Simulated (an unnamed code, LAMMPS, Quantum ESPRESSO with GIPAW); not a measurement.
# 29Si and 17O NMR of a model of amorphous hafnium silicate

Wanted: shifts and quadrupolar couplings for each kind of site, and the spectra that follow. The system is an amorphous hafnium silicate of 33 atoms, Hf3Si8O22.

**1. A classical quench**

A disordered network takes many picoseconds of dynamics to form, which is cheap only with a classical potential.

8 SiO2 and 3 ZrO2 are placed at random in a cube, melted at 3500 K and cooled at 100 K/ps under a pair potential with partial charges, then annealed from 600 K and put through a short minimisation. The parameters are a working set for making starting structures, not a validated force field for this composition.

glass.data

```
glass

33 atoms
3 atom types

0 7.7970 xlo xhi
0 7.7970 ylo yhi
0 7.7970 zlo zhi

Masses

1 28.085 # Si
2 91.224 # Zr
3 15.999 # O

Atoms # charge

1 1 2.4000 0.9099 4.3430 2.1393
2 1 2.4000 6.5189 3.8511 4.4370
3 1 2.4000 0.1316 4.0845 6.1606
4 1 2.4000 3.7861 4.2900 7.3304
5 1 2.4000 2.1118 5.9128 1.0357
6 1 2.4000 4.1029 5.6046 5.7574
7 1 2.4000 3.7802 0.9658 2.7097
8 1 2.4000 0.8010 0.2629 3.8894
9 2 2.4000 6.7722 3.4564 7.5320
10 2 2.4000 0.3815 4.8214 4.1931
11 2 2.4000 5.1092 3.2737 0.9922
12 3 -1.2000 6.4407 1.4617 4.5808
13 3 -1.2000 2.2643 6.2696 5.5088
14 3 -1.2000 6.9079 5.9644 3.4100
15 3 -1.2000 0.2128 6.7002 2.1678
16 3 -1.2000 2.5813 2.8081 6.1034
17 3 -1.2000 7.1847 4.8457 1.4059
18 3 -1.2000 2.1743 2.9139 0.1746
19 3 -1.2000 3.4307 0.5782 0.8438
20 3 -1.2000 4.1052 0.4192 4.5387
21 3 -1.2000 0.4693 2.2678 7.3767
22 3 -1.2000 0.1254 6.3788 6.8333
23 3 -1.2000 7.2029 0.3850 6.3389
24 3 -1.2000 5.4668 7.5799 0.4720
[... 6 lines left out ...]
31 3 -1.2000 4.0776 3.5898 5.1586
32 3 -1.2000 5.9192 1.5858 1.9468
33 3 -1.2000 6.3926 5.7209 7.5489
```

in.glass

```
units metal
atom_style charge
boundary p p p
read_data glass.data
pair_style hybrid/overlay coul/dsf 0.25 8.0 pedone 5.5
pair_coeff * * coul/dsf
pair_coeff 1 1 pedone 0 1 1 20 # Si-Si
pair_coeff 1 2 pedone 0 1 1 20 # Si-Zr
pair_coeff 1 3 pedone 0.340554 2.0067 2.1 1 # Si-O
pair_coeff 2 2 pedone 0 1 1 20 # Zr-Zr
pair_coeff 2 3 pedone 0.206237 2.479675 2.436997 1 # Zr-O
pair_coeff 3 3 pedone 0.042395 1.379316 3.618701 22 # O-O
neigh_modify every 1 delay 0 check yes one 4000
minimize 1e-6 1e-6 300 3000
reset_timestep 0
timestep 0.001
velocity all create 3500 5349 mom yes rot yes
thermo_style custom step temp pe press vol density
thermo 5000
fix 1 all nvt temp 3500 3500 0.1
run 20000
unfix 1
timestep 0.002
thermo 1333
dump 1 all custom 3200 quench.dump id type xs ys zs
dump_modify 1 sort id
fix 2 all nvt temp 3500 300 0.1
run 16000
unfix 2
undump 1
thermo 2500
fix 3 all npt temp 600 300 0.1 iso 1.0 1.0 1.0
run 15000
unfix 3
fix 4 all box/relax iso 0.0
minimize 1e-10 1e-8 2000 20000
write_dump all custom final.dump id type xs ys zs modify sort id
```

Command:

```bash
$ lmp -in in.glass -log none -nocite
```

Numbers of over 12 decimals in the logs are rounded to 6 here.

Log:

```text
LAMMPS
  orthogonal box = (0 0 0) to (7.797 7.797 7.797)
  33 atoms
   Step          Temp          E_pair         E_mol          TotEng         Press
         0   0             -149.86482      0             -149.86482      465374.92
        80   0             -558.3619       0             -558.3619      -9451.0013
Minimization stats:
  Stopping criterion = linesearch alpha is zero
  Energy initial, next-to-last, final =
     -149.864823163561  -558.361902662949  -558.361902662949
   Step          Temp          PotEng         Press          Volume        Density
         0   3500          -558.3619       23171.643      474.00465      2.9788865
      5000   3789.6666     -546.6102      -42297.02       474.00465      2.9788865
     10000   3909.3904     -539.81867     -14663.598      474.00465      2.9788865
     15000   3446.1193     -547.56996     -3506.2554      474.00465      2.9788865
     20000   4100.6694     -544.93927     -51857.164      474.00465      2.9788865
   Step          Temp          PotEng         Press          Volume        Density
     20000   4100.6694     -544.93927     -51857.164      474.00465      2.9788865
     21328   3899.1649     -541.0179      -26927.223      474.00465      2.9788865
     22661   2893.8488     -549.76873      5210.3606      474.00465      2.9788865
     23994   2923.7173     -545.71011      8229.3171      474.00465      2.9788865
     25327   2742.6866     -549.58312     -13306.122      474.00465      2.9788865
     26660   2005.2475     -551.86099     -68236.049      474.00465      2.9788865
     27993   2060.1779     -551.65957     -42541.435      474.00465      2.9788865
     29326   1740.5404     -553.8921      -22996.93       474.00465      2.9788865
     30659   1115.0905     -555.82844      15197.969      474.00465      2.9788865
     31992   893.09225     -557.31006     -16889.416      474.00465      2.9788865
     33325   778.22139     -557.95165      6280.6631      474.00465      2.9788865
     34658   596.1784      -560.0333      -25057.942      474.00465      2.9788865
     35991   227.09079     -560.8945      -44217.089      474.00465      2.9788865
     36000   229.09654     -560.87166     -38425.339      474.00465      2.9788865
   Step          Temp          PotEng         Press          Volume        Density
     36000   229.09654     -560.87166     -38425.339      474.00465      2.9788865
     37500   533.08133     -559.95319     -4620.1383      441.95033      3.1949429
     40000   479.60826     -560.15658      17382.623      437.80946      3.2251611
     42500   407.56444     -560.63021      9138.9835      432.36689      3.265759
     45000   417.74433     -560.46474     -8488.9505      441.77222      3.196231
     47500   342.17481     -560.61656      5304.9183      428.12742      3.2980977
     50000   275.15325     -561.52567      1303.6595      439.20708      3.2148982
     51000   241.67883     -561.61188      20627.45       422.45532      3.3423797
WARNING: Energy due to 1 extra global DOFs will be included in minimizer energies
   Step          Temp          PotEng         Press          Volume        Density
     51000   241.67883     -561.61188      20627.45       422.45532      3.3423797
     51020   241.67883     -561.63345      12007.377      424.1866       3.328738
Minimization stats:
  Stopping criterion = linesearch alpha is zero
  Energy initial, next-to-last, final =
     -561.611877588977  -561.633449471982  -561.633449471982
```

After the quench: Zr replaced by Hf.

**2. Relaxation by DFT**

Shieldings move by ppm for hundredths of an ångström, so the atoms must first be relaxed by DFT. Cell and atoms are free.

This step: DFT, PBE, plane waves, PAW, scalar-relativistic, relaxation; PAW set soft_1 (unnamed code).

input.yaml

```yaml
crystal:
  lattice:
    - [7.5136734487, 0.0, 0.0]
    - [0.0, 7.5136734487, 0.0]
    - [0.0, 0.0, 7.5136734487]
  atoms:
    - { symbol: Hf, position: [0.229404, 0.554799, 0.797795] }
    - { symbol: Hf, position: [0.407723, 0.170394, 0.092499] }
    - { symbol: Hf, position: [0.703234, 0.946782, 0.405467] }
    - { symbol: Si, position: [0.578894, 0.645315, 0.087792] }
    - { symbol: Si, position: [0.456994, 0.904314, 0.691337] }
    - { symbol: Si, position: [0.89066, 0.724075, 0.813167] }
    - { symbol: Si, position: [0.332739, 0.228736, 0.547687] }
    - { symbol: Si, position: [0.119324, 0.806754, 0.180657] }
    - { symbol: Si, position: [0.147373, 0.422636, 0.222318] }
    - { symbol: Si, position: [0.781425, 0.277672, 0.099434] }
    - { symbol: Si, position: [0.943761, 0.13334, 0.718498] }
    - { symbol: O, position: [0.658916, 0.115969, 0.186106] }
    - { symbol: O, position: [0.214034, 0.37331, 0.013509] }
    - { symbol: O, position: [0.44658, 0.040564, 0.856888] }
    - { symbol: O, position: [0.973583, 0.562582, 0.700815] }
    - { symbol: O, position: [0.143978, 0.184761, 0.655123] }
    - { symbol: O, position: [0.944005, 0.362127, 0.209315] }
    - { symbol: O, position: [0.820774, 0.156973, 0.554433] }
    - { symbol: O, position: [0.945099, 0.883786, 0.286329] }
    - { symbol: O, position: [0.446527, 0.055256, 0.517502] }
    - { symbol: O, position: [0.294512, 0.778007, 0.65438] }
    - { symbol: O, position: [0.594647, 0.741714, 0.26469] }
    - { symbol: O, position: [0.597969, 0.402612, 0.098279] }
    - { symbol: O, position: [0.941533, 0.920301, 0.759846] }
    - { symbol: O, position: [0.284944, 0.294375, 0.326691] }
    - { symbol: O, position: [0.170298, 0.619019, 0.280024] }
    - { symbol: O, position: [0.070068, 0.722441, 0.981419] }
    - { symbol: O, position: [0.251351, 0.962016, 0.160226] }
    - { symbol: O, position: [0.641073, 0.814837, 0.643651] }
    - { symbol: O, position: [0.858887, 0.21927, 0.905201] }
    - { symbol: O, position: [0.399158, 0.395527, 0.6505] }
    - { symbol: O, position: [0.752359, 0.673328, 0.961786] }
    - { symbol: O, position: [0.416592, 0.653632, 0.967281] }
  symmetry: { detect: false }
kpoints:
  mp_grid: { grid: [2, 2, 2] }
scf:
  occupations: { method: fermi_dirac, width: 0.05 }
hamiltonian:
  xc: pbe
  pseudopotentials: { kind: paw, paw: { folder: soft_1 } }
output:
  forces: true
  stress: true
relax:
  f_tol: 0.04
  max_steps: 150
  escape_saddle: false
  cell: { stress_tol: 0.4, fix: [] }
```

Command:

```bash
$ dft run input.yaml --threads 4 --pin off --max-ram 16384MiB --backend cpu --events-out ev --progress --plain --runs-dir out
```

Log:

```text
Engine: dft, aarch64-unknown-linux-gnu
Pseudopotentials: kind: paw
Pseudopotential: Hf, paw, valence charge 26, recommended cutoff 420 eV (normal), soft_1/Hf.paw
Pseudopotential: Si, paw, valence charge 4, recommended cutoff 420 eV (normal), soft_1/Si.paw
Pseudopotential: O, paw, valence charge 6, recommended cutoff 420 eV (normal), soft_1/O.paw
Functional definition: PBE
  parameter kappa = 0.804
  parameter beta = 0.066725
  exchange = pbe_x(kappa = kappa, mu = beta*pi^2/3)
  correlation = pbe_c(beta = beta)
Crystal: 33 atoms, lattice volume = 424.187 Å³
Basis set: ecut = 420 eV, 8289 PW (Γ), exchange–correlation on 108×108×108 points (8 copies of the dense FFT grid, shifted against one another)
Bands: 154, of which v1, the nominal top of the filled ones, is band 121 counted from 1 (120 counted from 0)
Symmetry: 1 space group operations
k-points: 8
Non-local potential: Hf, projectors of the file, l = 0: 3, l = 1: 2, l = 2: 2, l = 3: 3
Non-local potential: Si, projectors of the file, l = 0: 2, l = 1: 2, l = 2: 1
Non-local potential: O, projectors of the file, l = 0: 2, l = 1: 2, l = 2: 1
PAW form: soft (Blöchl's): semilocal exchange-correlation on the pseudo side does not see the compensation charge
PAW one-centre angular grid: Hf, 590 points (default); XC on 64 Gauss nodes
PAW one-centre angular grid: Si, 110 points (default); XC on 64 Gauss nodes
PAW one-centre angular grid: O, 110 points (default); XC on 64 Gauss nodes
Initial density: superposition of atomic densities (chi_scale 0.1, normalization cell, long waves kept (reshape's long-wave potential 0.40 eV rms))
Initial wavefunctions: pseudopotential atomic-orbital guess
Functional: x = pbe(κ = 0.804, μ = 0.219515), c = pbe(β = 0.066725)
SCF iter   1: F=—  HF=-64805.901503 eV  |F-HF|=—  |Δ(HF+E_count)|=         —  Δρ=1.23e-1  dr2=1.21e2  ethr=3.10e-3  ⟨swp⟩=6.0  Hψ=4850  notcnv=0  defer=133
preconditioner: auto → Resta (q_TF=auto, 2.485 Å⁻¹)  ε∞=3.6  [insulator: Δε(μ)=0.304 eV  Ē_g=16.549 eV  σ=0.050 eV  W_gap=0.91  n_scr=92 (ndim 8)  ℏωp=26.6 eV  f_vac=0.080  D(μ)=1.62/eV (n_scr^D=0)  ε∞_Penn≈3.6]
SCF iter   2: F=—  HF=-64777.360902 eV  |F-HF|=—  |Δ(HF+E_count)|=    2.85e1  Δρ=5.34e-2  dr2=1.39e1  ethr=3.10e-3  ⟨swp⟩=4.0  Hψ=3299  notcnv=0  defer=191
SCF iter   3: F=—  HF=-64773.084424 eV  |F-HF|=—  |Δ(HF+E_count)|=    4.28e0  Δρ=3.23e-2  dr2=3.60e0  ethr=3.10e-3  ⟨swp⟩=2.6  Hψ=2100  notcnv=0  defer=193
SCF iter   4: F=—  HF=-64772.265424 eV  |F-HF|=—  |Δ(HF+E_count)|=   8.19e-1  Δρ=1.29e-2  dr2=5.48e-1  ethr=1.49e-3  ⟨swp⟩=3.2  Hψ=2353  notcnv=0  defer=206
SCF iter   5: F=—  HF=-64772.411801 eV  |F-HF|=—  |Δ(HF+E_count)|=   1.46e-1  Δρ=4.68e-3  dr2=1.04e-1  ethr=2.26e-4  ⟨swp⟩=3.6  Hψ=2193  notcnv=0  defer=214
SCF iter   6: F=—  HF=-64772.401244 eV  |F-HF|=—  |Δ(HF+E_count)|=   1.06e-2  Δρ=2.42e-3  dr2=2.05e-2  ethr=4.31e-5  ⟨swp⟩=2.0  Hψ=2076  notcnv=0  defer=214
SCF iter   7: F=—  HF=-64772.395064 eV  |F-HF|=—  |Δ(HF+E_count)|=   6.18e-3  Δρ=6.37e-4  dr2=2.09e-3  ethr=8.46e-6  ⟨swp⟩=2.4  Hψ=2281  notcnv=0  defer=212
SCF iter   8: F=—  HF=-64772.397674 eV  |F-HF|=—  |Δ(HF+E_count)|=   2.61e-3  Δρ=5.25e-4  dr2=9.34e-4  ethr=8.65e-7  ⟨swp⟩=2.0  Hψ=1988  notcnv=0  defer=212
SCF iter   9: F=—  HF=-64772.397566 eV  |F-HF|=—  |Δ(HF+E_count)|=   1.07e-4  Δρ=1.10e-4  dr2=7.28e-5  ethr=3.86e-7  ⟨swp⟩=2.0  Hψ=1980  notcnv=0  defer=212
SCF iter  10: F=—  HF=-64772.398291 eV  |F-HF|=—  |Δ(HF+E_count)|=   7.25e-4  Δρ=6.13e-5  dr2=1.46e-5  ethr=3.01e-8  ⟨swp⟩=2.0  Hψ=2094  notcnv=0  defer=212
SCF iter  11: F=—  HF=-64772.398293 eV  |F-HF|=—  |Δ(HF+E_count)|=   2.06e-6  Δρ=3.40e-5  dr2=4.27e-6  ethr=6.02e-9  ⟨swp⟩=2.0  Hψ=1988  notcnv=0  defer=212
SCF iter  12: F=—  HF=-64772.398294 eV  |F-HF|=—  |Δ(HF+E_count)|=   9.26e-7  Δρ=9.32e-6  dr2=4.49e-7  ethr=1.76e-9  ⟨swp⟩=2.0  Hψ=1979  notcnv=0  defer=212
[...]
SCF converged after 4 iterations
Free energy (F): -64776.183202 eV
Harris-Foulkes:  -64776.183202 eV  (|F-HF|=2.62e-10)
Internal energy: -64776.183202 eV  (E = F + TS)
E sigma→0 (E₀):  -64776.183202 eV
Fermi energy:    6.316117 eV
--- Per-component energies (eV) ---
  E_band       = -1574.546939
  E_kinetic    = 5320.100996
  E_local      = -40758.392850  (includes V_loc(G=0)·N_el)
  E_nonlocal   = 1516.180791
  E_hartree    = 18342.795926
  E_xc         = -2831.353820
  E_vxc        = -3162.855672  (∫ρ·V_xc dr)
  E_paw        = -30787.491627  (= ΣΔE_a)
  E_vpaw       = -1175.182586  (= ΣTr[D̂ρ^β])
  E_aug_tail   = 0.018129  (compensation charges beyond the density's cutoff)
  E_ewald      = -15578.040747
  E_smearing   = -0.000000  (= −TS)
  E_closure    = -0.000000  (closes the sum)
  Σ components = -64776.183202   (vs F -64776.183202, Δ=0.00e0)
--- Forces (eV/Å), atoms counted from 1 ---
  atom   1  Hf    -0.00143903     0.01662009     0.01062514
  atom   2  Hf    -0.00021447     0.01516341     0.00710762
  atom   3  Hf    -0.00840011    -0.00016261     0.01251034
  atom   4  Si    -0.01202873     0.01489279    -0.01156575
  atom   5  Si    -0.00340918    -0.00367477     0.01324385
  atom   6  Si     0.00790411    -0.00181090    -0.00416411
  atom   7  Si    -0.02216871     0.00092563    -0.00220032
  atom   8  Si    -0.02758158    -0.00930206    -0.01951522
  atom   9  Si     0.00153831     0.01256387     0.00237110
  atom  10  Si    -0.00831504    -0.00289080    -0.00180333
  atom  11  Si     0.01124590    -0.00283563     0.00143480
  atom  12  O      0.00564606     0.01021935    -0.02070017
  atom  13  O      0.00060897    -0.00859163    -0.00089298
  atom  14  O      0.00986790    -0.00951264    -0.01375314
[...]
atom  29  O     -0.00066486    -0.00102350     0.00697321
  atom  30  O     -0.00260836    -0.01130138    -0.00735318
  atom  31  O      0.01064915    -0.00369954    -0.00503740
  atom  32  O      0.00779700     0.00076342    -0.00390956
  atom  33  O      0.01042036     0.00438268     0.00238857
  max |Σ_I F_I| component: 5.46e-5 eV/Å
--- Stress (GPa, compression-positive) ---
        0.077686      -0.020022       0.016367
       -0.020014       0.020948      -0.028161
        0.016368      -0.028163      -0.006293
  P = ⅓ Tr σ = 0.0308 GPa (0.308 kbar)
--- Relaxed structure (12 steps of the walk, 10 accepted, 2 SCFs on fresh bases) ---
  F+E_penalty+E_count = -64776.18320226 eV   max|allowed force component| = 3.501e-2 eV/Å   (the final SCF, on the basis selected at the relaxed cell)
  cell:  # Å, volume = 467.9030 Å³
    - [7.964158, -0.113161, 0.226902]
    - [-0.113161, 7.640757, -0.177943]
    - [0.226902, -0.177943, 7.701251]
  atoms:
    - { symbol: Hf, position: [0.260437, 0.576785, 0.801971] }
    - { symbol: Hf, position: [0.405057, 0.145066, 0.093596] }
    - { symbol: Hf, position: [0.731590, 0.942467, 0.382668] }
    - { symbol: Si, position: [0.599481, 0.626261, 0.065666] }
    - { symbol: Si, position: [0.451296, 0.939901, 0.674769] }
    - { symbol: Si, position: [0.931437, 0.725836, 0.840638] }
    - { symbol: Si, position: [0.279399, 0.240505, 0.547639] }
    - { symbol: Si, position: [0.121320, 0.796039, 0.197981] }
    - { symbol: Si, position: [0.134624, 0.402504, 0.213970] }
    - { symbol: Si, position: [0.777363, 0.275894, 0.091420] }
    - { symbol: Si, position: [0.920617, 0.122196, 0.714379] }
    - { symbol: O, position: [0.662044, 0.114124, 0.184514] }
    - { symbol: O, position: [0.238129, 0.338474, 0.030945] }
    - { symbol: O, position: [0.461407, 0.059308, 0.859945] }
    - { symbol: O, position: [1.020468, 0.572812, 0.721065] }
    - { symbol: O, position: [0.115604, 0.190242, 0.671174] }
    - { symbol: O, position: [0.933127, 0.351342, 0.205249] }
    - { symbol: O, position: [0.813778, 0.143583, 0.547099] }
    - { symbol: O, position: [0.963307, 0.878883, 0.309320] }
    - { symbol: O, position: [0.410914, 0.078985, 0.520886] }
    - { symbol: O, position: [0.298960, 0.798295, 0.688947] }
    - { symbol: O, position: [0.625344, 0.741540, 0.241513] }
    - { symbol: O, position: [0.614788, 0.407445, 0.094772] }
    - { symbol: O, position: [0.931488, 0.917939, 0.764263] }
    - { symbol: O, position: [0.235127, 0.277250, 0.343122] }
[...]
- { symbol: O, position: [0.621557, 0.848563, 0.599478] }
    - { symbol: O, position: [0.847435, 0.225951, 0.895456] }
    - { symbol: O, position: [0.370536, 0.411398, 0.631806] }
    - { symbol: O, position: [0.749469, 0.668121, 0.920540] }
    - { symbol: O, position: [0.422452, 0.646570, 0.983005] }
```

Wall time 2.8 min (4 threads of Arm Neoverse V1, shared host); peak memory 1.8 GiB; 11 min of CPU time.

Step by step:

| step | energy less that of the first step (eV) | largest force component (eV/Å) | pressure (GPa) | volume (Å³) |
| --- | --- | --- | --- | --- |
| 1 | 0.0000 | 3.8364 | 6.21 | 424.19 |
| 2 | -2.0738 | 2.5227 | 3.09 | 433.76 |
| 3 | -2.9662 | 1.0687 | -0.90 | 450.40 |
| 4 | -3.4224 | 0.5561 | -0.42 | 461.53 |
| 5 | -3.4610 | 0.5362 | 0.18 | 458.79 |
| 6 | -3.5007 | 0.6481 | 0.17 | 461.24 |
| 7 | -3.4423 | 0.6137 | -0.49 | 470.42 |
| 8 | -3.5704 | 0.1850 | 0.04 | 461.68 |
| 9 | -3.5796 | 0.0243 | 0.01 | 461.79 |
| 10* | -3.7622 | 0.0231 | 0.64 | 461.79 |
| 11 | -3.7704 | 0.0537 | 0.19 | 466.21 |
| 12 | -3.7632 | 0.0890 | 0.04 | 468.31 |
| 13 | -3.7694 | 0.0350 | 0.02 | 467.90 |
| 14* | -3.7849 | 0.0350 | 0.03 | 467.90 |

Relaxation steps marked * repeat the geometry before them on a plane-wave basis chosen anew for their cell, so energy and pressure can jump there. Relaxation steps 7, 12 were tried and not accepted.

| cell as run | before | after | change |
| --- | --- | --- | --- |
| a (Å) | 7.514 | 7.968 | +6.0 % |
| b (Å) | 7.514 | 7.644 | +1.7 % |
| c (Å) | 7.514 | 7.707 | +2.6 % |
| α (°) | 90.00 | 92.68 | +3.0 % |
| β (°) | 90.00 | 86.66 | -3.7 % |
| γ (°) | 90.00 | 91.70 | +1.9 % |
| volume (Å³/atom) | 12.85 | 14.18 | +10.3 % |

The atoms that moved most (Å, as changes of fractional coordinates times the final cell):

| atom | dx | dy | dz | length |
| --- | --- | --- | --- | --- |
| O29 | -0.169 | 0.268 | -0.351 | 0.473 |
| Si7 | -0.426 | 0.096 | -0.015 | 0.437 |
| O25 | -0.391 | -0.128 | 0.118 | 0.428 |
| O15 | 0.377 | 0.069 | 0.165 | 0.417 |
| Si6 | 0.331 | 0.004 | 0.221 | 0.398 |
| O13 | 0.200 | -0.272 | 0.146 | 0.368 |
| O20 | -0.286 | 0.185 | 0.014 | 0.340 |
| O32 | -0.032 | -0.032 | -0.317 | 0.321 |

The relaxed structure:

```cif
data_structure
_symmetry_space_group_name_H-M 'P 1'
_symmetry_Int_Tables_number 1
_cell_length_a 7.9682
_cell_length_b 7.6437
_cell_length_c 7.7066
_cell_angle_alpha 92.681
_cell_angle_beta 86.663
_cell_angle_gamma 91.699
_cell_volume 467.90
loop_
_atom_site_label
_atom_site_type_symbol
_atom_site_fract_x
_atom_site_fract_y
_atom_site_fract_z
_atom_site_occupancy
Hf1 Hf 0.26044 0.57679 0.80197 1
Hf2 Hf 0.40506 0.14507 0.09360 1
Hf3 Hf 0.73159 0.94247 0.38267 1
Si4 Si 0.59948 0.62626 0.06567 1
Si5 Si 0.45130 0.93990 0.67477 1
Si6 Si 0.93144 0.72584 0.84064 1
Si7 Si 0.27940 0.24050 0.54764 1
Si8 Si 0.12132 0.79604 0.19798 1
Si9 Si 0.13462 0.40250 0.21397 1
Si10 Si 0.77736 0.27589 0.09142 1
Si11 Si 0.92062 0.12220 0.71438 1
O12 O 0.66204 0.11412 0.18451 1
O13 O 0.23813 0.33847 0.03094 1
O14 O 0.46141 0.05931 0.85995 1
O15 O 0.02047 0.57281 0.72106 1
O16 O 0.11560 0.19024 0.67117 1
O17 O 0.93313 0.35134 0.20525 1
O18 O 0.81378 0.14358 0.54710 1
O19 O 0.96331 0.87888 0.30932 1
O20 O 0.41091 0.07898 0.52089 1
O21 O 0.29896 0.79830 0.68895 1
O22 O 0.62534 0.74154 0.24151 1
O23 O 0.61479 0.40745 0.09477 1
O24 O 0.93149 0.91794 0.76426 1
O25 O 0.23513 0.27725 0.34312 1
O26 O 0.16557 0.60627 0.27734 1
O27 O 0.07105 0.73291 0.99840 1
O28 O 0.27325 0.94377 0.17710 1
O29 O 0.62156 0.84856 0.59948 1
O30 O 0.84744 0.22595 0.89546 1
O31 O 0.37054 0.41140 0.63181 1
O32 O 0.74947 0.66812 0.92054 1
O33 O 0.42245 0.64657 0.98301 1
```

[end of part 1 of 3]

[Banner, clock, file and message-heading lines were taken out of the pw.x and gipaw.x logs.]

[Logs are printed without paths, hosts, clocks, repeated set-up lines and the standing remarks that a program may print on its own settings, such as how far it seeks lower states.]

[Hosts, paths, dates, database ids (printed as entryN), source tags and the programs' standing remarks are cut or masked in the printed files.]

[Where a shifted k mesh is named, it is that of the shielding runs; field gradients and relaxations by the unnamed code can have run on the unshifted mesh.]

[This study's Quantum ESPRESSO runs used a patched development version (8.0dev).]
